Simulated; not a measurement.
# Rock-salt ZrC, displaced supercell (64 atoms) in motion, part 2 of 2

How do the atoms of rock-salt ZrC, displaced supercell (64 atoms) move, and what local order do they keep?

Kohn-Sham DFT, PBE, PAW (set soft_2), plane waves.

So far. Step 2 (Dynamics started at 600 K): Over the second half of 49 fs the temperature averages 265 K with swings of 9 K r.m.s. The conserved energy stays within 0.047 meV/atom, peak to peak. From first frame to last C has the largest mean square displacement, 0.014 Å² at the end; the farthest move is 0.21 Å. The mean temperature of 265 K lies well off the 600 K of the input, so the thermostat hasn't yet brought the run to equilibrium. The run spans 0.05 ps, too short for its means to be equilibrium values.

### Step 4. Single point at the last frame

The last frame is solved again with fuller output, to read the electronic structure of a thermally displaced geometry.

Contents of input.yaml:

```yaml
crystal:
  lattice:
    - [9.396, 0.0, 0.0]
    - [0.0, 9.396, 0.0]
    - [0.0, 0.0, 9.396]
  atoms:
    - { symbol: Zr, position: [0.01211, 0.001, 0.00247] }
    - { symbol: C, position: [0.26203, 0.00377, 0.00382] }
    - { symbol: Zr, position: [0.00984, 0.25112, 0.25752] }
    - { symbol: C, position: [0.24771, 0.24402, 0.25258] }
    [... 54 atom lines left out ...]
    - { symbol: Zr, position: [0.48534, 0.74603, 0.74306] }
    - { symbol: C, position: [0.75639, 0.76556, 0.75001] }
    - { symbol: Zr, position: [0.74708, 0.50346, 0.7467] }
    - { symbol: C, position: [0.50741, 0.50345, 0.75903] }
    - { symbol: Zr, position: [0.74393, 0.74701, 0.49605] }
    - { symbol: C, position: [0.5008, 0.75414, 0.49792] }
kpoints:
  mp_grid: { grid: [2, 2, 2] }
hamiltonian:
  xc: pbe
scf:
  occupations: { method: fermi_dirac, width: 0.05 }
output:
  forces: true
  stress: true
  populations: true
  dos:
    method: { smearing: { sigma: 0.15 } }
    de: 0.1
    projected: { site_lists: { C: [C], Zr: [Zr] } }
  eigenvalues: true
  write_density: true
  write_potential: true
  volumetric_format: npy
  elf: true
```

Run with:

```bash
> dft run input.yaml --threads 8 --pin off --max-ram 15872MiB --backend cpu --events-out ev --progress --plain --runs-dir out
```

Numbers of over 12 decimals in the logs are rounded to 6 here.

The log of the run:

```text
[...]
Crystal: 64 atoms, lattice volume = 829.524 Å³
Basis set: ecut = 420 eV, 16279 PW (Γ), exchange–correlation on 128×128×128 points (8 copies of the dense FFT grid, shifted against one another)
Bands: 320, of which v1, the nominal top of the filled ones, is band 256 counted from 1 (255 counted from 0)
Symmetry: 1 space group operations
[...]
k-points: 8
[...]
SCF iter   1: F=—  HF=-141963.704409 eV  |F-HF|=—  |Δ(HF+E_count)|=         —  Δρ=2.22e-3  dr2=9.87e-2  ethr=1.77e-3  ⟨swp⟩=4.0  Hψ=8809  notcnv=0  defer=185
[...]
SCF iter   8: F=-141963.668543 eV  HF=-141963.668543 eV  |F-HF|=4.07e-8  |Δ(HF+E_count)|=   6.04e-8  Δρ=2.27e-6  dr2=6.45e-8  ethr=1.95e-11  ⟨swp⟩=14.2  Hψ=16814  notcnv=0
SCF 1 converged in 8 iterations: F = -141963.668543 eV  dr2 = 6.45e-8
[...]
SCF converged after 8 iterations
Free energy (F): -141963.668543 eV
[...]
Internal energy: -141963.549687 eV  (E = F + TS)
E sigma→0 (E₀):  -141963.609115 eV
Entropy (-TS):   -0.118856 eV (-1.857 meV/atom)
Fermi energy:    14.816804 eV
[...]
--- Forces (eV/Å), atoms counted from 1 ---
  atom   1  Zr    -1.96545642     0.16998761     0.29979568
  atom   2  C     -1.26032039    -0.40082264     0.05786327
  atom   3  Zr    -1.19593935     0.15825685    -0.53003294
  atom   4  C      0.42226971     0.78194744     0.02686108
  atom   5  Zr     0.65529087    -1.89616813     0.13707456
  atom   6  C      1.39646706    -1.16453905    -1.17717130
  atom   7  Zr     0.22866640     2.34269818    -0.15919253
  atom   8  C      0.06026692    -0.18810868    -0.25980607
  atom   9  Zr     0.54327912     2.35163693     0.01369323
  atom  10  C     -0.59859044     0.47607322    -0.47408369
  atom  11  Zr     0.33455362     0.72468115    -1.54071427
  atom  12  C     -0.55267828     0.46392645     0.00494032
  atom  13  Zr     0.24487042     0.37660082     0.95452906
  atom  14  C     -0.14722643     0.34245081     0.50820853
[...]
atom  63  Zr     0.64588309     0.36173264     0.66276754
  atom  64  C     -0.19887166    -0.76259162     0.07221212
  max |Σ_I F_I| component: 3.47e-5 eV/Å
--- Stress (GPa, compression-positive) ---
        3.945035      -0.245338       0.103667
       -0.245338       4.119269       0.172830
        0.103667       0.172830       3.784706
  P = ⅓ Tr σ = 3.9497 GPa (39.497 kbar)
--- Band table (eV; the first three rows and the last of 8) ---
[...]
--- Löwdin populations: 64 sites ---
  site symbol       q [e]
     0     Zr     11.2338
     1      C      4.7158
     2     Zr     11.2413
[...]
63      C      4.7133
  spilling = 0.002682 (of n_electrons = 512.000000)
```

Run time: 51 s. Hardware: 8 threads of Arm Neoverse V2, shared host; peak memory 9.5 GiB.

Numbers from this run:

```
free energy                             : -141963.6685 eV
free energy per atom                    : -2218.1823 eV/atom
SCF cycles                              : 8
pressure                                : 3.95 GPa
r.m.s. force component                  : 0.8791 eV/Å
longest force                           : 2.954 eV/Å
Fermi energy                            : 14.82 eV
levels partly filled by over 2 per cent : 23
spilling of the projection              : 0.002682
```

Length of the force by element:

```csv
element,coordination,atoms,mean length of the force (eV/Å),spread,least,most
C,all,32,1.22,0.568,0.326,2.33
Zr,all,32,1.56,0.638,0.569,2.95
```

Löwdin charges by element (they lack the spilled electrons, 0.021 e an atom on average):

```csv
element,coordination,atoms,mean charge (e),spread,least,most
C,all,32,-0.718,0.0069,-0.732,-0.702
Zr,all,32,0.761,0.0093,0.739,0.773
```

States in the cell by windows of 1 eV, zero at the Fermi level; the larger projections on atomic orbitals stand beside the total:

```csv
from (eV),to (eV),total,Zr d,C p,C s,Zr s
-14,-12,0.0,0.0,0.0,0.0,0.0
-12,-11,0.3,0.0,0.0,0.1,0.2
-11,-10,7.8,0.7,0.1,3.7,3.1
-10,-9,41.6,10.6,0.4,24.8,4.4
-9,-8,14.2,2.4,0.1,10.4,0.6
-8,-6,0.0,0.0,0.0,0.0,0.0
-6,-5,1.0,0.4,0.4,0.0,0.2
-5,-4,16.6,6.3,7.8,0.3,1.9
-4,-3,32.2,10.9,17.1,0.5,2.9
-3,-2,79.9,32.8,42.8,1.0,0.8
-2,-1,51.2,21.8,27.5,0.5,0.3
-1,0,11.6,4.6,6.6,0.0,0.0
0,1,7.0,3.2,3.6,0.0,0.0
1,2,28.5,18.7,8.4,0.4,0.3
2,3,19.3,14.6,3.8,0.2,0.2
```

Between -26 and -14 eV lie 79 more states.

The stored curve holds about 336 of the 512 electrons; the rest, give or take the few that broadening carries across the Fermi level, lie in deeper levels below its range.

The levels nearest the highest filled one (over half full), pooled over k-points and spins:

```csv
level less the highest filled one (eV),occupation
-0.054,1.49
-0.0506,1.47
-0.028,1.27
-0.0122,1.12
-0.0066,1.07
0,1.00
0.0654,0.427
0.0877,0.296
0.143,0.108
0.152,0.091
0.187,0.046
0.214,0.027
```

Valence density in the ac plane at fractional y = 0.000, with atoms of Zr and C within 0.2 Å of it. It is the smooth field of the valence electrons, not physical close to the nuclei.

Values in e/Å³, 13 rows by 16 columns, each cell a mean:
```
3.1 1.4 0.4 0.9 1.2 0.7 0.6 2.5 3.1 1.2 0.3 0.8 1.0 0.5 0.4 2.1
0.6 0.3 0.2 0.4 0.4 0.2 0.2 0.5 0.6 0.3 0.2 0.4 0.4 0.2 0.2 0.4
1.3 0.6 0.5 2.4 2.8 0.9 0.5 1.1 1.2 0.5 0.7 2.7 2.9 0.9 0.4 1.1
1.5 0.7 0.8 3.4 3.6 1.5 0.6 1.3 1.4 0.6 1.0 3.4 3.5 1.2 0.4 1.2
0.6 0.3 0.3 0.9 1.2 0.4 0.2 0.5 0.5 0.3 0.3 0.9 1.0 0.3 0.2 0.5
2.6 0.7 0.3 0.8 1.1 0.5 0.4 1.7 2.6 1.1 0.4 1.0 1.3 0.6 0.6 2.3
3.7 1.3 0.4 1.2 1.6 0.8 0.6 3.1 3.7 2.1 0.5 1.2 1.5 0.8 0.9 3.5
1.2 0.4 0.2 0.5 0.7 0.4 0.3 1.0 1.6 0.6 0.2 0.4 0.5 0.3 0.3 1.1
0.9 0.4 0.3 1.4 1.8 0.6 0.3 0.8 0.8 0.4 0.2 0.9 1.5 0.6 0.4 0.9
1.5 0.6 0.8 3.5 3.8 1.6 0.6 1.5 1.5 0.6 0.6 3.1 3.7 2.1 0.7 1.5
0.7 0.3 0.3 1.6 2.0 0.6 0.3 0.8 0.8 0.3 0.3 1.7 2.6 1.0 0.4 0.7
1.1 0.4 0.2 0.4 0.6 0.3 0.2 0.7 0.9 0.3 0.2 0.6 0.8 0.4 0.2 0.6
3.6 2.1 0.5 1.1 1.6 0.9 0.8 3.1 3.5 1.5 0.5 1.3 1.6 0.8 0.5 2.9
```
Columns run along a (9.4 Å), rows up along c (9.4 Å). Atoms in or near the plane, at fractional coordinates: Zr at (0.01, 0.00), C at (0.26, 0.00), Zr at (0.25, 0.26), C at (0.99, 0.26), Zr at (0.00, 0.51), C at (0.26, 0.50), Zr at (0.25, 0.74), C at (0.00, 0.75), Zr at (0.50, 0.00), C at (0.76, 0.01), Zr at (0.76, 0.25), C at (0.49, 0.26), Zr at (0.51, 0.50), C at (0.76, 0.51) and more.

ELF in the ac plane at fractional y = 0.000, with atoms of Zr and C within 0.2 Å of it. It is the smooth field of the valence electrons, not physical close to the nuclei.

Values, 13 rows by 16 columns, each cell a mean:
```
0.64 0.53 0.36 0.71 0.59 0.67 0.30 0.66 0.65 0.47 0.40 0.74 0.69 0.66 0.23 0.65
0.43 0.29 0.19 0.32 0.37 0.26 0.23 0.37 0.41 0.26 0.19 0.33 0.36 0.23 0.24 0.38
0.57 0.67 0.29 0.67 0.68 0.40 0.53 0.68 0.65 0.62 0.34 0.68 0.68 0.39 0.50 0.68
0.49 0.66 0.39 0.64 0.52 0.55 0.53 0.61 0.55 0.62 0.42 0.62 0.57 0.50 0.50 0.64
0.47 0.36 0.18 0.41 0.47 0.23 0.30 0.48 0.48 0.34 0.20 0.41 0.45 0.25 0.26 0.43
0.66 0.35 0.43 0.71 0.67 0.65 0.24 0.56 0.66 0.42 0.43 0.71 0.63 0.68 0.28 0.65
0.54 0.54 0.46 0.60 0.35 0.69 0.36 0.69 0.41 0.65 0.43 0.65 0.43 0.68 0.42 0.63
0.48 0.20 0.33 0.58 0.61 0.49 0.19 0.41 0.54 0.29 0.27 0.55 0.57 0.43 0.18 0.44
0.67 0.54 0.19 0.51 0.57 0.26 0.43 0.67 0.64 0.53 0.19 0.40 0.54 0.27 0.47 0.68
0.46 0.64 0.41 0.64 0.49 0.57 0.54 0.49 0.41 0.67 0.34 0.71 0.45 0.62 0.53 0.50
0.66 0.48 0.20 0.56 0.61 0.28 0.44 0.71 0.69 0.53 0.20 0.56 0.64 0.40 0.38 0.69
0.45 0.23 0.27 0.49 0.51 0.44 0.19 0.35 0.42 0.20 0.34 0.55 0.56 0.46 0.20 0.32
0.45 0.65 0.40 0.66 0.36 0.69 0.38 0.67 0.55 0.56 0.47 0.61 0.35 0.73 0.32 0.71
```
Columns run along a (9.4 Å), rows up along c (9.4 Å). Atoms in or near the plane, at fractional coordinates: Zr at (0.01, 0.00), C at (0.26, 0.00), Zr at (0.25, 0.26), C at (0.99, 0.26), Zr at (0.00, 0.51), C at (0.26, 0.50), Zr at (0.25, 0.74), C at (0.00, 0.75), Zr at (0.50, 0.00), C at (0.76, 0.01), Zr at (0.76, 0.25), C at (0.49, 0.26), Zr at (0.51, 0.50), C at (0.76, 0.51) and more.

Mean Löwdin charges: C -0.72, Zr +0.76 e. Within 0.4 eV of the Fermi level the largest share is C p (69 % of the projected weight).

The surroundings of C48, picked at random, nearest first, numbered as they follow in the input and with coordinates relative to it.

```csv
atom,x,y,z,distance (Å),bonds,Löwdin charge (e),Fx,Fy,Fz (eV/Å)
C48,0.00,0.00,0.00,0.00,6,-0.73,-0.71,0.15,-0.30
Zr43,-0.20,0.06,2.25,2.26,6,0.77,2.19,-0.89,0.93
Zr57,-0.07,2.30,-0.03,2.30,6,0.76,-0.18,1.13,-1.01
Zr47,2.33,0.01,-0.08,2.33,6,0.77,-0.64,0.06,0.55
Zr15,-2.34,-0.03,-0.09,2.34,6,0.77,-0.92,0.18,0.95
Zr41,0.01,-2.40,-0.05,2.40,6,0.76,-1.25,0.70,-0.37
Zr35,-0.02,-0.01,-2.43,2.43,6,0.76,-0.49,0.13,0.71
C42,2.33,-2.23,0.07,3.22,6,-0.72,-0.73,-1.14,-1.24
C36,2.16,0.11,-2.41,3.24,6,-0.71,1.60,-1.02,0.47
C12,-2.40,-0.08,2.27,3.31,6,-0.73,-0.55,0.46,0.00
C54,-0.08,2.37,-2.38,3.36,6,-0.71,0.06,-0.27,-0.24
C10,-2.36,-2.38,-0.02,3.36,6,-0.71,-0.60,0.48,-0.47
C38,-0.14,-2.40,-2.34,3.36,6,-0.71,0.84,0.71,-0.58
```

The column of bonds counts only the pairs C-Zr within 2.98 Å; other neighbours, such as metal atoms beside each other in a compound, aren't counted, and periodic images can show an atom twice.

### Step 5. Summary of results

| Item | Value |
| --- | --- |
| mean temperature, second half | 265.1 K |
| temperature swing, second half | 8.572 K |
| slope of the conserved energy against time, by least squares | 0.4063 meV/atom/ps |
| free energy per atom | -2218.1823 eV/atom |
| density | 6.613 g/cm³ |
| pressure | 3.95 GPa |
| r.m.s. force component | 0.8791 eV/Å |
| wall time of the 2 DFT runs | 2.4 min |

What this shows: Over the second half of 49 fs the temperature averages 265 K with swings of 9 K r.m.s. The conserved energy stays within 0.047 meV/atom, peak to peak. The mean temperature of 265 K lies well off the 600 K of the input, so the thermostat hasn't yet brought the run to equilibrium. The run spans 0.05 ps, too short for its means to be equilibrium values. With the cutoffs above, all C atoms have 6 and all Zr atoms have 6 bonded neighbours. 23 levels are partly filled, by over 2 % (on the run's k-points): no clear gap opens at this level.

Caveats: The dynamics ran on a 1×1×1 mesh and the single point on 2×2×2, so their forces and energies differ by that too. The pressure of 3.9 GPa is that of one thermal frame at a volume set beforehand, without the kinetic term.

[Logs are printed without paths, hosts, clocks, repeated set-up lines and the standing remarks that a program may print on its own settings, such as how far it seeks lower states.]

[Hosts, paths, dates, database ids (printed as entryN), source tags and the programs' standing remarks are cut or masked in the printed files.]
